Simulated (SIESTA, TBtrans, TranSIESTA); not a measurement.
# Sc chain with one bond drawn out by 0.9 Å: electron transport, part 2 of 2

How does Sc chain with one bond drawn out by 0.9 Å carry current as the voltage rises? The current runs along the third cell vector; the first and last atoms are layers of the leads.

SIESTA 5.4.2, TranSIESTA 5.4.2 and TBtrans 5.4.2; LDA, numerical atomic orbitals (DZP), PseudoDojo norm-conserving files converted to PSML; Green functions with half-infinite leads (the session's first sound run).

So far, transmission at the Fermi level: step 4 (T(E) at 0 V) 1.66; step 6 (bias 0.25 V) 1.32; step 8 (bias 0.5 V) 1.18.

## (10) Transmission and current under bias, bias 0.75 V

This step: LDA, numerical atomic orbitals (DZP), PseudoDojo norm-conserving files converted to PSML; open system by non-equilibrium Green functions (TBtrans 5.4.2).

Input file TBT.fdf:

```
TS.Voltage 0.75 eV
%block TBT.k
  1 0 0 0.0
  0 1 0 0.0
  0 0 1 0.0
%endblock TBT.k
%block TBT.Contour.line
  from -2.0125 eV to 2.0125 eV
  delta 0.025 eV
  method mid-rule
%endblock TBT.Contour.line
TBT.T.Bulk true
TBT.DOS.Gf true
TBT.T.Eig 3
TBT.Elecs.Eta 0.0001 eV
TBT.DOS.A true
TBT.Current.Orb true
%include DEV.fdf
```

Started as:

```sh
$ OMP_NUM_THREADS=1 mpirun -n 2 tbtrans TBT.fdf > main.tbt0.75.out
```

Elapsed: 2.4 s, on 2 MPI ranks of Arm Neoverse V2, shared host; peak memory 0.19 GiB.

One spin; bias 0.75 V. Table of transmission by energy, zero at the mean Fermi level:

energy (eV), transmission and a bar:
```
   -2.000       0.77 ##################
   -1.800       0.82 ###################
   -1.600       0.86 ####################
   -1.400       0.89 #####################
   -1.200       0.93 ######################
   -1.000       0.95 ######################
   -0.800       0.97 #######################
   -0.600       0.97 #######################
   -0.400       0.96 #######################
   -0.200       0.99 #######################
    0.000       0.88 #####################
    0.200       1.08 #########################
    0.325       1.27 ##############################
    0.400       1.02 ########################
    0.600       1.03 ########################
    0.800       0.96 #######################
    1.000       0.80 ###################
    1.200       0.66 ###############
    1.350       0.98 #######################
    1.400       0.95 ######################
    1.600       0.54 #############
    1.800       0.12 ###
    2.000       0.00
```

The current is 56.5 μA for both spins, so I/V is 0.972 G0. TBtrans prints one spin, half of that. It rests on the potential of the step before, which overshoots the leads' levels, so it shares that doubt.

## (11) Self-consistent junction under bias, bias 1 V

This step: LDA, numerical atomic orbitals (DZP), PseudoDojo norm-conserving files converted to PSML; open system by non-equilibrium Green functions (TranSIESTA 5.4.2).

The bias moves on to 1 V from the last converged density.

Input file DEV.fdf:

```
SystemLabel DEV
NumberOfAtoms 10
NumberOfSpecies 1
%block ChemicalSpeciesLabel
  1 21 Sc
%endblock ChemicalSpeciesLabel
LatticeConstant 1.0 Ang
%block LatticeVectors
  9.000000 0.000000 0.000000
  0.000000 9.000000 0.000000
  0.000000 0.000000 28.900000
%endblock LatticeVectors
AtomicCoordinatesFormat Ang
%block AtomicCoordinatesAndAtomicSpecies
  4.500000 4.500000 1.400000 1
  4.500000 4.500000 4.200000 1
  4.500000 4.500000 7.000000 1
  4.500000 4.500000 9.800000 1
  4.500000 4.500000 12.600000 1
  4.500000 4.500000 16.300000 1
  4.500000 4.500000 19.100000 1
  4.500000 4.500000 21.900000 1
  4.500000 4.500000 24.700000 1
  4.500000 4.500000 27.500000 1
%endblock AtomicCoordinatesAndAtomicSpecies
XC.Functional LDA
XC.Authors PW92
PAO.BasisSize DZP
PAO.EnergyShift 0.01 Ry
PAO.SplitNorm 0.15
Mesh.Cutoff 300 Ry
ElectronicTemperature 300 K
Spin non-polarized
MaxSCFIterations 120
SCF.MustConverge true
SCF.DM.Tolerance 0.002
SCF.H.Tolerance 0.03 eV
TS.SCF.DM.Tolerance 0.0001
TS.SCF.H.Tolerance 3.675e-04 Ry
SCF.Mixer.Method Pulay
SCF.Mixer.Weight 0.1
SCF.Mixer.History 4
WriteMullikenPop 1
%block kgrid.MonkhorstPack
  1 0 0 0.0
  0 1 0 0.0
  0 0 6 0.0
%endblock kgrid.MonkhorstPack
%block TS.Elecs
  Left
  Right
%endblock TS.Elecs
%block TS.Elec.Left
  HS ELEC.TSHS
  DM-init bulk
  chemical-potential Left
  semi-inf-direction -A3
  electrode-position 1
  bulk true
  Eta 0.0001 eV
  Out-of-core true
  tbt.Out-of-core false
%endblock TS.Elec.Left
%block TS.Elec.Right
  HS ELEC.TSHS
  DM-init bulk
  chemical-potential Right
  semi-inf-direction +A3
  electrode-position end -1
  bulk true
  Eta 0.0001 eV
  Out-of-core true
  tbt.Out-of-core false
%endblock TS.Elec.Right
%block TS.ChemPots
  Left
  Right
%endblock TS.ChemPots
%block TS.ChemPot.Left
  mu V/2
  contour.eq
    begin
      C-Left
      T-Left
    end
%endblock TS.ChemPot.Left
%block TS.Contour.C-Left
  part circle
  from -70.0 eV + V/2 to -10 kT + V/2
  points 40
  method g-legendre
%endblock TS.Contour.C-Left
%block TS.Contour.T-Left
  part tail
  from prev to inf
  points 10
  method g-fermi
%endblock TS.Contour.T-Left
%block TS.ChemPot.Right
  mu -V/2
  contour.eq
    begin
      C-Right
      T-Right
    end
%endblock TS.ChemPot.Right
%block TS.Contour.C-Right
  part circle
  from -70.0 eV - V/2 to -10 kT - V/2
  points 40
  method g-legendre
%endblock TS.Contour.C-Right
%block TS.Contour.T-Right
  part tail
  from prev to inf
  points 10
  method g-fermi
%endblock TS.Contour.T-Right
TS.Elecs.Neglect.Principal true
TS.Contours.Eq.Pole 2.5 eV
%block TS.Contours.nEq
  neq
%endblock TS.Contours.nEq
%block TS.Contour.nEq.neq
  part line
  from -|V|/2 - 5 kT to |V|/2 + 5 kT
  delta 0.02 eV
  method mid-rule
%endblock TS.Contour.nEq.neq
SaveElectrostaticPotential true
DM.UseSaveDM true
SolutionMethod transiesta
TS.Voltage 1.0 eV
TS.SCF.dQ.Converge false
TS.Contours.nEq.Eta 0.005 eV
```

Started as:

```sh
$ OMP_NUM_THREADS=1 mpirun -n 2 siesta DEV.fdf > main.scf1.out
```

Wall time 66 s (2 MPI ranks); peak memory 0.71 GiB.

The potential energy less that at 0 V, bias 1 V oscillates, so the rows of the table below give means over windows of 1 Å about each position, cut where the curve ends. Its maxima inside the range that stand out by 2 % of the span (Å: eV): 7.5: 0.620, 9.8: -0.449, 12.9: 0.248, 19.1: -0.362. Its minima: 9.3: -0.727, 10.3: -0.895, 16.8: -0.521, 21.9: -0.579.

Electrostatic, mean over the points within 1.5 Å of the atoms' projections. Potential energy less that at 0 V, bias 1 V against z; means over each step:

```csv
z (Å),"potential energy less that at 0 V, bias 1 V (eV)"
0,0.501
1,0.505
2,0.513
3,0.523
4,0.536
5,0.550
6,0.558
7,0.580
8,0.456
9,-0.399
10,-0.693
11,-0.389
12,0.0993
13,0.211
14,0.0546
15,-0.108
16,-0.438
17,-0.494
18,-0.428
19,-0.387
20,-0.459
21,-0.540
22,-0.573
23,-0.544
24,-0.521
25,-0.513
26,-0.510
27,-0.509
28,-0.507
```

The open region is not held to a fixed charge; it ends 0.017 electron over neutrality, which is small. The potential overshoots the leads' levels inside the junction.

## (12) Transmission and current under bias, bias 1 V

This step: LDA, numerical atomic orbitals (DZP), PseudoDojo norm-conserving files converted to PSML; open system by non-equilibrium Green functions (TBtrans 5.4.2).

Changes to TBT.fdf since step 10:

```diff
@@ -1,2 +1,2 @@
-TS.Voltage 0.75 eV
+TS.Voltage 1.0 eV
 %block TBT.k
```

Started as:

```sh
$ OMP_NUM_THREADS=1 mpirun -n 2 tbtrans TBT.fdf > main.tbt1.out
```

Wall time 2.4 s (2 MPI ranks); peak memory 0.2 GiB.

One spin; bias 1 V. Table of transmission by energy, zero at the mean Fermi level:

```csv
energy (eV),transmission
-2.000,0.643
-1.900,0.686
-1.800,0.719
-1.700,0.747
-1.600,0.774
-1.500,0.799
-1.400,0.825
-1.300,0.850
-1.200,0.875
-1.100,0.898
-1.000,0.919
-0.900,0.938
-0.800,0.954
-0.700,0.965
-0.600,0.972
-0.500,0.977
-0.400,0.988
-0.325,0.992
-0.300,0.990
-0.200,0.663
-0.100,0.887
0.000,0.956
0.100,0.972
0.200,0.980
0.300,0.984
0.400,0.986
0.500,1.00
0.550,1.00
0.600,1.00
0.700,0.981
0.800,0.922
0.900,0.801
1.000,0.627
1.100,0.511
1.200,0.799
1.300,0.928
1.400,0.798
1.500,0.544
1.600,0.298
1.700,0.0731
1.800,0.0669
1.900,5.6e-5
2.000,3.1e-5
```

The current is 72.8 μA for both spins, so I/V is 0.940 G0. TBtrans prints one spin, half of that. It rests on the potential of the step before, which overshoots the leads' levels, so it shares that doubt.

## (13) The open system under bias, bias 1.25 V

This step: LDA, numerical atomic orbitals (DZP), PseudoDojo norm-conserving files converted to PSML; open system by non-equilibrium Green functions (TranSIESTA 5.4.2).

The bias moves on to 1.25 V from the last converged density.

Changes to DEV.fdf since step 11:

```diff
@@ -132,3 +132,3 @@
 SolutionMethod transiesta
-TS.Voltage 1.0 eV
+TS.Voltage 1.25 eV
 TS.SCF.dQ.Converge false
```

Started as:

```sh
$ OMP_NUM_THREADS=1 mpirun -n 2 siesta DEV.fdf > main.scf1.25.out
```

Wall time 32 s (2 MPI ranks); peak memory 0.78 GiB.

Electrostatic, mean over the points within 1.5 Å of the atoms' projections. The potential energy less that at 0 V, bias 1.25 V by z:

```csv
z (Å),"potential energy less that at 0 V, bias 1.25 V (eV)"
0,0.624
1,0.612
2,0.600
3,0.587
4,0.576
5,0.571
6,0.581
7,0.587
8,0.572
9,0.521
10,0.508
11,0.512
12,0.601
13,0.571
14,0.290
15,0.00871
16,-0.551
17,-0.636
18,-0.496
19,-0.469
20,-0.584
21,-0.681
22,-0.740
23,-0.663
24,-0.621
25,-0.607
26,-0.606
27,-0.611
28,-0.620
```

The open region is not held to a fixed charge; it ends 0.025 electron under neutrality, which is small. The potential overshoots the leads' levels inside the junction.

## (14) Transmission and current under bias, bias 1.25 V

This step: LDA, numerical atomic orbitals (DZP), PseudoDojo norm-conserving files converted to PSML; open system by non-equilibrium Green functions (TBtrans 5.4.2).

Changes to TBT.fdf since step 12:

```diff
@@ -1,2 +1,2 @@
-TS.Voltage 1.0 eV
+TS.Voltage 1.25 eV
 %block TBT.k
```

Started as:

```sh
$ OMP_NUM_THREADS=1 mpirun -n 2 tbtrans TBT.fdf > main.tbt1.25.out
```

The job ended after 2.3 s (2 MPI ranks; peak memory 0.2 GiB).

One spin; bias 1.25 V. Transmission against energy, zero at the mean Fermi level:

energy (eV), transmission and a bar:
```
   -2.000       0.87 #########################
   -1.900       0.90 #########################
   -1.800       0.91 ##########################
   -1.700       0.91 ##########################
   -1.600       0.91 ##########################
   -1.500       0.92 ##########################
   -1.400       0.92 ##########################
   -1.300       0.93 ##########################
   -1.200       0.94 ##########################
   -1.100       0.94 ###########################
   -1.000       0.95 ###########################
   -0.900       0.95 ###########################
   -0.800       0.95 ###########################
   -0.700       0.95 ###########################
   -0.600       0.93 ##########################
   -0.500       0.94 ##########################
   -0.400       0.95 ###########################
   -0.300       0.96 ###########################
   -0.200       0.97 ###########################
   -0.100       0.98 ############################
    0.000       0.98 ############################
    0.100       0.99 ############################
    0.200       0.99 ############################
    0.300       0.99 ############################
    0.400       0.99 ############################
    0.500       0.98 ############################
    0.600       1.05 ##############################
    0.650       1.06 ##############################
    0.700       1.06 ##############################
    0.800       1.03 #############################
    0.900       0.95 ###########################
    1.000       0.85 ########################
    1.100       0.92 ##########################
    1.125       0.93 ##########################
    1.200       0.92 ##########################
    1.300       0.84 ########################
    1.400       0.71 ####################
    1.500       0.51 ##############
    1.600       0.26 #######
    1.700       0.00 
    1.800       0.00 
    1.900       0.00 
    2.000       0.00
```

The current is 94.5 μA for both spins, so I/V is 0.976 G0. TBtrans prints one spin, half of that. It rests on the potential of the step before, which overshoots the leads' levels, so it shares that doubt. By hand: Landauer's sum over the window from -0.625 to 0.625 eV: T at five even points is 0.935, 0.961, 0.983, 0.994, 1.06, Simpson's rule gives a mean of 0.982, and I ≈ 77.48 µS × 0.982 × 1.25 V = 95.1 μA, with sharp Fermi edges.

## (15) The open system under bias, bias 1.5 V

This step: LDA, numerical atomic orbitals (DZP), PseudoDojo norm-conserving files converted to PSML; open system by non-equilibrium Green functions (TranSIESTA 5.4.2).

The bias moves on to 1.5 V from the last converged density.

Changes to DEV.fdf since step 13:

```diff
@@ -132,3 +132,3 @@
 SolutionMethod transiesta
-TS.Voltage 1.25 eV
+TS.Voltage 1.5 eV
 TS.SCF.dQ.Converge false
```

Started as:

```sh
$ OMP_NUM_THREADS=1 mpirun -n 2 siesta DEV.fdf > main.scf1.5.out
```

The job ended after 37 s (2 MPI ranks; peak memory 0.78 GiB).

Electrostatic, mean over the points within 1.5 Å of the atoms' projections. The potential energy less that at 0 V, bias 1.5 V by z:

```csv
z (Å),"potential energy less that at 0 V, bias 1.5 V (eV)"
0,0.749
1,0.734
2,0.719
3,0.705
4,0.693
5,0.688
6,0.699
7,0.712
8,0.692
9,0.626
10,0.592
11,0.557
12,0.698
13,0.741
14,0.468
15,0.218
16,-0.551
17,-0.808
18,-0.575
19,-0.549
20,-0.722
21,-0.836
22,-0.915
23,-0.802
24,-0.746
25,-0.727
26,-0.726
27,-0.733
28,-0.744
```

The open region is not held to a fixed charge; it ends 0.021 electron under neutrality, which is small. The potential overshoots the leads' levels inside the junction.

## (16) Side by side

Results by setting:

```csv
bias (V),excess charge of the open region (e)
0.25,-0.0148
0.5,-0.0148
0.75,0.00682
1,0.017
1.25,-0.0253
1.5,-0.0209
```

The potential energy less that at 0 V (0.25) oscillates, so the rows of the table below give means over windows of 2 Å about each position, cut where the curve ends. Its maxima inside the range that stand out by 2 % of the span (Å: eV): 11.6: 0.126, 12.9: 0.0842, 19.0: -0.0845, 25.3: -0.120. Its minima: 9.8: 0.0607, 12.6: 0.0744, 16.0: -0.126, 21.9: -0.138.

The runs together. Potential energy less that at 0 V against z; means over each step:

```csv
z (Å),0.25 (eV),0.5 (eV),0.75 (eV),1 (eV),1.25 (eV),1.5 (eV)
0,0.124,0.248,0.375,0.502,0.618,0.742
2,0.120,0.242,0.379,0.513,0.600,0.720
4,0.115,0.237,0.391,0.536,0.577,0.694
6,0.117,0.240,0.403,0.557,0.579,0.698
8,0.105,0.0864,0.186,0.341,0.564,0.682
10,0.0848,0.0845,-0.503,-0.655,0.523,0.603
12,0.106,0.187,-0.0337,0.0581,0.553,0.650
14,0.0138,0.0340,-0.0164,0.0671,0.301,0.488
16,-0.107,-0.219,-0.320,-0.392,-0.436,-0.408
18,-0.0975,-0.198,-0.318,-0.433,-0.525,-0.627
20,-0.109,-0.225,-0.333,-0.455,-0.576,-0.704
22,-0.135,-0.273,-0.412,-0.563,-0.710,-0.871
24,-0.123,-0.247,-0.382,-0.523,-0.626,-0.752
26,-0.120,-0.243,-0.376,-0.511,-0.607,-0.727
28,-0.123,-0.248,-0.377,-0.507,-0.619,-0.743
```

## (17) Transmission and current under bias, bias 1.5 V

This step: LDA, numerical atomic orbitals (DZP), PseudoDojo norm-conserving files converted to PSML; open system by non-equilibrium Green functions (TBtrans 5.4.2).

Changes to TBT.fdf since step 14:

```diff
@@ -1,2 +1,2 @@
-TS.Voltage 1.25 eV
+TS.Voltage 1.5 eV
 %block TBT.k
```

Started as:

```sh
$ OMP_NUM_THREADS=1 mpirun -n 2 tbtrans TBT.fdf > main.tbt1.5.out
```

Wall time 2.3 s (2 MPI ranks); peak memory 0.2 GiB.

One spin; bias 1.5 V; set to 0 where a lead has no channel. Table of transmission by energy, zero at the mean Fermi level:

```csv
energy (eV),transmission
-2.000,0
-1.900,0.861
-1.800,0.872
-1.700,0.866
-1.600,0.863
-1.500,0.865
-1.400,0.870
-1.300,0.877
-1.200,0.886
-1.100,0.896
-1.000,0.906
-0.900,0.915
-0.800,0.921
-0.700,0.917
-0.600,0.923
-0.500,0.939
-0.400,0.954
-0.300,0.964
-0.200,0.971
-0.100,0.976
0.000,0.980
0.100,0.984
0.200,0.988
0.300,0.992
0.400,0.995
0.450,0.996
0.500,0.995
0.600,0.982
0.700,0.979
0.800,0.875
0.900,0.764
1.000,0.828
1.100,0.847
1.200,0.823
1.300,0.739
1.400,0.554
1.500,0.356
1.600,3.5e-4
1.700,1.4e-4
1.800,8.9e-5
1.900,6.3e-5
2.000,4.8e-5
```

The current is 112 μA for both spins, so I/V is 0.967 G0. TBtrans prints one spin, half of that. It rests on the potential of the step before, which overshoots the leads' levels, so it shares that doubt.

## (18) Comparing the runs

The runs compared:

```csv
bias (V),"current (A, both spins)"
0.25,2.58e-5
0.5,4.22e-5
0.75,5.65e-5
1,7.28e-5
1.25,9.45e-5
1.5,1.12e-4
```

The runs together. Table of transmission by energy, zero at the mean Fermi level:

```csv
energy (eV),0.25,0.5,0.75,1,1.25,1.5
-2.000,0.956,0.921,0.768,0.643,0.874,0
-1.800,0.973,0.941,0.820,0.719,0.906,0.872
-1.600,0.978,0.957,0.859,0.774,0.913,0.863
-1.400,0.979,0.968,0.894,0.825,0.924,0.870
-1.200,0.977,0.977,0.926,0.875,0.937,0.886
-1.000,0.972,0.980,0.952,0.919,0.947,0.906
-0.800,0.965,0.976,0.968,0.954,0.951,0.921
-0.600,0.957,0.965,0.974,0.972,0.933,0.923
-0.400,0.948,0.947,0.963,0.988,0.950,0.954
-0.325,0.944,0.931,0.970,0.992,0.959,0.962
-0.200,0.927,0.930,0.995,0.663,0.971,0.971
0.000,1.32,1.18,0.882,0.956,0.983,0.980
0.100,1.62,1.17,0.951,0.972,0.987,0.984
0.200,1.56,1.46,1.08,0.980,0.991,0.988
0.325,1.45,1.43,1.27,0.985,0.995,0.993
0.400,1.39,1.42,1.02,0.986,0.994,0.995
0.550,1.29,1.11,1.03,1.00,0.955,0.991
0.600,1.09,1.10,1.03,1.00,1.05,0.982
0.800,1.04,1.06,0.955,0.922,1.03,0.875
1.000,1.00,1.01,0.798,0.627,0.852,0.828
1.200,0.981,0.969,0.657,0.799,0.915,0.823
1.400,0.973,0.976,0.947,0.798,0.713,0.554
1.600,0.883,0.835,0.542,0.298,0.259,3.5e-4
1.800,0.854,0.540,0.125,0.0669,1.3e-4,8.9e-5
1.850,0.887,0.550,0.0952,9.6e-5,9.7e-5,7.4e-5
2.000,0.392,0.298,9.8e-5,3.1e-5,5.8e-5,4.8e-5
```

## (19) The I-V curve

This step: LDA, numerical atomic orbitals (DZP), PseudoDojo norm-conserving files converted to PSML; open system by non-equilibrium Green functions (SIESTA post-processed).

The currents of all voltages are gathered, beside the estimate that a fixed zero-bias T(E) would give.

Table of current through one cell, both spins by bias:

```csv
bias (V),self-consistent (μA),from the zero-bias transmission (μA)
0.000,0,0
0.250,25.8,29.5
0.500,42.2,55.0
0.750,56.5,78.3
1.000,72.8,101
1.250,94.5,122
1.500,112,143
```

## (20) Results

```yaml
conductance_first_run: 1.60 G₀
current_at_1p5_v_first_run: 112 μA
```

In words: The junction conducts 1.60 G0 at zero bias and carries 112 μA at 1.5 V. The junction passes 41 % of what the lead's channels allow. At 1.5 V the self-consistent current is 0.79 times what the zero-bias transmission gives. Under bias the potential overshoots the leads' levels inside the junction. The geometry stands as built, unrelaxed. No spin polarisation was allowed, although thin structures of Sc can carry moments. The leads are evenly spaced chains of single atoms, an idealisation: real ones can dimerise or buckle, and some carry moments.

[Logs are printed without paths, hosts, clocks, repeated set-up lines and the standing remarks that a program may print on its own settings, such as how far it seeks lower states.]

[Hosts, paths, dates, database ids (printed as entryN), source tags and the programs' standing remarks are cut or masked in the printed files.]
